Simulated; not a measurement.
## Dielectric function and optical constants of Sr

Aim: the dielectric function of Sr, and the optical constants that follow from it.

Program: an electronic-structure code. Level of theory: DFT, PBE, plane-wave PAW, default files, scalar-relativistic, independent-particle optical response without local fields. Values are calculated unless marked as measured.

**1. The starting structure**

The structure is cubic, space group Fm-3m (No. 225). The conventional cell has a = 6.085 Å, b = 6.085 Å, c = 6.085 Å, α = 90.00°, β = 90.00°, γ = 90.00°. Nearest to Sr lie 12 Sr at 4.30 Å.

Coordinates:

```cif
data_structure
_symmetry_space_group_name_H-M 'Fm-3m'
_symmetry_Int_Tables_number 225
_cell_length_a 6.0847
_cell_length_b 6.0847
_cell_length_c 6.0847
_cell_angle_alpha 90.000
_cell_angle_beta 90.000
_cell_angle_gamma 90.000
_cell_volume 225.28
loop_
_atom_site_label
_atom_site_type_symbol
_atom_site_symmetry_multiplicity
_atom_site_Wyckoff_symbol
_atom_site_fract_x
_atom_site_fract_y
_atom_site_fract_z
_atom_site_occupancy
Sr1 Sr 4 a 0.00000 0.00000 0.00000 1
```

**2. Ground state and bands**

First the ground state: is it a metal or has it a gap?

This step: DFT, PBE, plane-wave PAW, default files, scalar-relativistic, ground state.

File input.yaml:

```yaml
crystal:
  lattice:
    - [0.0, 3.04235, 3.04235]
    - [3.04235, 0.0, 3.04235]
    - [3.04235, 3.04235, 0.0]
  atoms:
    - { symbol: Sr, position: [0.0, 0.0, 0.0] }
kpoints:
  mp_grid: { grid: [6, 6, 6] }
  band_path:
    path:
      - [[0.0, 0.0, 0.0], [0.5, 0.0, 0.5], [0.5, 0.25, 0.75], [0.375, 0.375, 0.75], [0.0, 0.0, 0.0], [0.5, 0.5, 0.5], [0.625, 0.25, 0.625], [0.5, 0.25, 0.75], [0.5, 0.5, 0.5], [0.375, 0.375, 0.75]]
      - [[0.625, 0.25, 0.625], [0.5, 0.0, 0.5]]
    npoints: 6
scf:
  occupations: { method: fermi_dirac, width: 0.05 }
  n_extra_bands: 6
hamiltonian:
  xc: pbe
  pseudopotentials: { kind: paw }
output:
  forces: true
  stress: true
  populations: true
  write_bands: true
  write_density: true
  write_potential: true
  elf: true
  volumetric_format: npy
```

Started as:

```console
> dft run input.yaml --threads 4 --pin off --max-ram 8192MiB --backend cpu --events-out ev --progress --plain --runs-dir out
```

Output:

```text
scf.n_extra_bands = 6 over 5 filled bands (N_el = 10.0): the run solves 11 bands
Engine: dft, x86_64-unknown-linux-gnu
Pseudopotentials: kind: paw
Pseudopotential: Sr, paw, valence charge 10, recommended cutoff 420 eV (normal), Sr.paw
Functional definition: PBE
  parameter kappa = 0.804
  parameter beta = 0.066725
  exchange = pbe_x(kappa = kappa, mu = beta*pi^2/3)
  correlation = pbe_c(beta = beta)
Crystal: 1 atoms, lattice volume = 56.319 Å³
Basis set: ecut = 420 eV, 1067 PW (Γ), exchange–correlation on 60×60×60 points (8 copies of the dense FFT grid, shifted against one another)
Bands: 11, of which v1, the nominal top of the filled ones, is band 5 counted from 1 (4 counted from 0)
Symmetry: 48 space group operations
Space group: Fm-3m (ITA 225), of the structure as read, at distance tolerance 3.8e-5 Å
k-points: 16 of 216
Non-local potential: Sr, projectors of the file, l = 0: 3, l = 1: 2, l = 2: 2
PAW form: soft (Blöchl's): semilocal exchange-correlation on the pseudo side does not see the compensation charge
PAW one-centre angular grid: Sr, 110 points (default); XC on 64 Gauss nodes
Initial density: superposition of atomic densities (neutral atoms: chi_scale 0, normalization atom), corrected by the library's trained network
Initial wavefunctions: pseudopotential atomic-orbital guess
Functional: x = pbe(κ = 0.804, μ = 0.219515), c = pbe(β = 0.066725)
SCF iter   1: F=—  HF=-3544.203976 eV  |F-HF|=—  |Δ(HF+E_count)|=         —  Δρ=6.93e-4  dr2=2.74e-4  ethr=1.77e-3  ⟨swp⟩=7.4  Hψ=1495  notcnv=0
preconditioner: auto → none  [metal: Δε(μ)=0.036 eV  Ē_g=4.474 eV  σ=0.050 eV  W_gap=0.18  n_scr=8 (ndim 8)  ℏωp=7.0 eV  f_vac=0.000  D(μ)=2.62/eV (n_scr^D=14)  sad-step TF]
SCF iter   2: F=—  HF=-3544.204580 eV  |F-HF|=—  |Δ(HF+E_count)|=   6.04e-4  Δρ=3.86e-4  dr2=1.13e-4  ethr=2.74e-6  ⟨swp⟩=3.4  Hψ=464  notcnv=0  defer=4
SCF iter   3: F=—  HF=-3544.204633 eV  |F-HF|=—  |Δ(HF+E_count)|=   5.24e-5  Δρ=1.47e-4  dr2=1.40e-5  ethr=1.13e-6  ⟨swp⟩=1.0  Hψ=166  notcnv=0  defer=4
SCF iter   4: F=—  HF=-3544.204625 eV  |F-HF|=—  |Δ(HF+E_count)|=   7.91e-6  Δρ=7.82e-5  dr2=1.68e-6  ethr=1.40e-7  ⟨swp⟩=2.5  Hψ=236  notcnv=0  defer=4
iter 5 did not close the SCF: its close was put off for the readings that it lacked (scf_convergence_deferred on its scf_iter line)
SCF iter   5: F=-3544.204624 eV  HF=-3544.204624 eV  |F-HF|=1.96e-8  |Δ(HF+E_count)|=   1.86e-7  Δρ=1.70e-5  dr2=6.13e-8  ethr=1.68e-8  ⟨swp⟩=2.5  Hψ=205  notcnv=0  defer=4
SCF iter   6: F=-3544.204624 eV  HF=-3544.204624 eV  |F-HF|=1.04e-9  |Δ(HF+E_count)|=   1.43e-8  Δρ=2.60e-6  dr2=1.93e-9  ethr=6.13e-10  ⟨swp⟩=9.6  Hψ=1187  notcnv=0
SCF 1 converged in 6 iterations: F = -3544.204624 eV  dr2 = 1.93e-9
  greatest PAW one-centre occupation: 0.988 electrons in one spin orbital (limit 2), on the Sr atom at site 0 (counted from 0), in its partial waves of l = 0
NSCF: frozen V_eff on 62 k-points
SCF converged after 6 iterations
Free energy (F): -3544.204624 eV
Harris-Foulkes:  -3544.204624 eV  (|F-HF|=1.04e-9)
Internal energy: -3544.184949 eV  (E = F + TS)
E sigma→0 (E₀):  -3544.194787 eV
Entropy (-TS):   -0.019675 eV (-19.675 meV/atom)
Fermi energy:    4.904016 eV
--- Per-component energies (eV) ---
  E_band       = -138.158035
  E_kinetic    = 241.306877
  E_local      = -777.429260  (includes V_loc(G=0)·N_el)
  E_nonlocal   = 202.797645
  E_hartree    = 197.503330
  E_xc         = -171.144150
  E_vxc        = -159.136160  (∫ρ·V_xc dr)
  E_paw        = -2694.707940  (= ΣΔE_a)
  E_vpaw       = -40.702985  (= ΣTr[D̂ρ^β])
  E_aug_tail   = -0.000001  (compensation charges beyond the density's cutoff)
  E_ewald      = -542.511450
  E_smearing   = -0.019675  (= −TS)
  E_closure    = 0.000000  (closes the sum)
  Σ components = -3544.204624   (vs F -3544.204624, Δ=0.00e0)
--- Forces (eV/Å), atoms counted from 1 ---
  atom   1  Sr     0.00000000     0.00000000     0.00000000
  max |Σ_I F_I| component: 3.90e-32 eV/Å
--- Stress (GPa, compression-positive) ---
       -0.286148       0.000000      -0.000000
       -0.000000      -0.286148       0.000000
       -0.000000       0.000000      -0.286148
  P = ⅓ Tr σ = -0.2861 GPa (-2.861 kbar)
--- Band table (eV; the first three rows and the last of 16) ---
  k-point 0: bands = [... 1 lower, -13.6121, -13.6121, -13.6121, 1.2997, 7.2367, 7.2367, 7.2367, 8.6691, ... 2 higher]
  k-point 1: bands = [... 1 lower, -13.6581, -13.6183, -13.6183, 1.7268, 6.6523, 7.3877, 7.3877, 8.4999, ... 2 higher]
  k-point 2: bands = [... 1 lower, -13.7481, -13.6308, -13.6308, 2.8366, 5.6722, 7.2540, 7.2540, 9.0032, ... 2 higher]
  k-point 15: bands = [... 1 lower, -13.7561, -13.7042, -13.6793, 4.7574, 5.3919, 5.6962, 7.5991, 9.9808, ... 2 higher]
--- Löwdin populations: 1 site ---
  site symbol       q [e]
     0     Sr      9.5387
  spilling = 0.046135 (of n_electrons = 10.000000)
```

Elapsed: 0.46 s, on 4 threads of AMD EPYC 7R13 (Zen 3), shared host; peak memory 0.43 GiB.

Reading the cycles: dr2 is the Hartree energy of the density residual (eV), the measure of convergence; HF is the Harris–Foulkes estimate of the energy, which meets the free energy F at convergence.

Read from the output:

```
free energy         : -3544.2046 eV
Fermi energy        : 4.904 eV
electrons           : 10
symmetry operations : 48
pressure            : -0.2861 GPa
volume              : 56.32 Å³
gap on the path     : 0 eV
```

There are states at the Fermi level within the smearing, so the occupations stay smeared and the carriers get a Drude term. The cell is left with a pressure of -0.3 GPa, as it stands unrelaxed at this level.

Electronic bands along the path, in eV, zero at the Fermi level; # counts the bands kept:

```
    point     #1    #2    #3    #4    #5
        Γ  -3.60  2.33  2.33  2.33  3.77
  halfway  -2.38  1.13  2.10  2.98  2.98
        X  -0.61  0.38  1.00  4.79  5.07
  halfway  -0.33  0.44  0.87  3.20  5.08
        W   0.09  0.62  0.62  2.19  5.08
  halfway  -0.01  0.38  0.75  2.65  4.53
        K  -0.07  0.24  0.81  3.37  3.76
  halfway  -2.25  1.13  1.91  2.89  3.06
        Γ  -3.60  2.33  2.33  2.33  3.77
  halfway  -2.68  1.26  2.48  2.48  3.71
        L  -1.10  0.04  2.18  2.18  4.78
  halfway  -0.60  0.01  1.49  2.57  4.51
        U  -0.07  0.24  0.81  3.37  3.76
  halfway  -0.01  0.38  0.75  2.65  4.53
        W   0.09  0.62  0.62  2.19  5.08
  halfway  -0.45  0.01  1.34  2.62  4.24
        L  -1.10  0.04  2.18  2.18  4.78
  halfway  -0.60  0.01  1.49  2.57  4.51
        K  -0.07  0.24  0.81  3.37  3.76
jump to U  -0.07  0.24  0.81  3.37  3.76
  halfway  -0.46  0.39  0.94  4.05  4.32
        X  -0.61  0.38  1.00  4.79  5.07
```

The electronic bands as a text plot (rows in eV, shown from -3.6 to 5.1 only):

```
    4.9 |        *******   **            ***     **  ******    **
    4.6 |     *** *    ***   **         *  ******  *  *   ***** *
    4.2 |    *  *         *            *     *  *   **      *  *
    3.8 |****      *    **     *****  *       **             **
    3.5 | *   **         * **   **  **         *             **
    3.1 |    *          * *  ***              * *
    2.7 |  **       *  *   *****            **      **     **
    2.4 |**          **        ********** **     * *  ** **
    2.0 | *  *               ** ** *     **       *    ***
    1.7 |  ** **               *    **     **         *   **
    1.3 |    *             ****       *      *       *      *
    0.9 |       *****  ******          *      ***   *        ****
    0.6 |     ***  ****   *                      ***           *
    0.2 |        **   ****              ***   *******  ***   ** *
   -0.2 |           ** ***                 ******   ***   *****
   -0.5 |        ***      *                 *        *     *   **
   -0.9 |       *                         **          ** **
   -1.2 |                  **            *              *
   -1.6 |     **                        *
   -2.0 |                              *
   -2.3 |    *               **
   -2.7 |                             *
   -3.1 |  **                  *    **
   -3.4 |**                     ****
         Γ       X    W  K        Γ      L     U  W     L   K|U X
```

Electrostatic potential energy in the ac plane of the conventional cell at fractional y = 0.000, with atoms of Sr within 0.2 Å of it. With pseudopotentials it is smooth inside the atoms' cores, unlike the true potential.

Ten even steps from '0' (-130 eV) to '9' (8 eV), each cell a mean:
```
03799999999999850
46899999999999975
88999999999999998
99999999999999999
99999999999999999
99999998889999999
99999986457999999
99999972015899999
99999971004899999
99999984126899999
99999998778999999
99999999999999999
99999999999999999
99999999999999999
78999999999999987
25899999999999863
02799999999999840
```

ELF in the ac plane of the conventional cell at fractional y = 0.000, with atoms of Sr within 0.2 Å of it. It is the smooth field of the valence electrons, not physical close to the nuclei.

Ten even steps from '0' (0.09) to '9' (0.83), each cell a mean:
```
48930256666401795
99710356666410499
76201344444420047
10002210001221001
00122000110012210
44431025774002444
66520179998401466
66520398469710466
66520497049710466
66520289789500466
55530048997201455
22331002431002332
00012100000122100
42001332222320013
98400355555410279
79820256666400698
17940256666401794
```

[end of part 1 of 2]

[Long decimals in the printed logs are rounded to 6 places.]

[Logs are printed without paths, hosts, clocks, repeated set-up lines and the standing remarks that a program may print on its own settings, such as how far it seeks lower states.]

[Hosts, paths, dates, database ids (printed as entryN), source tags and the programs' standing remarks are cut or masked in the printed files.]

[Where the starting crystal was built by hand or by swapping elements, it need not be the compound's stable phase.]

[The count of steps not shown may lack steps that the program refused or didn't finish.]
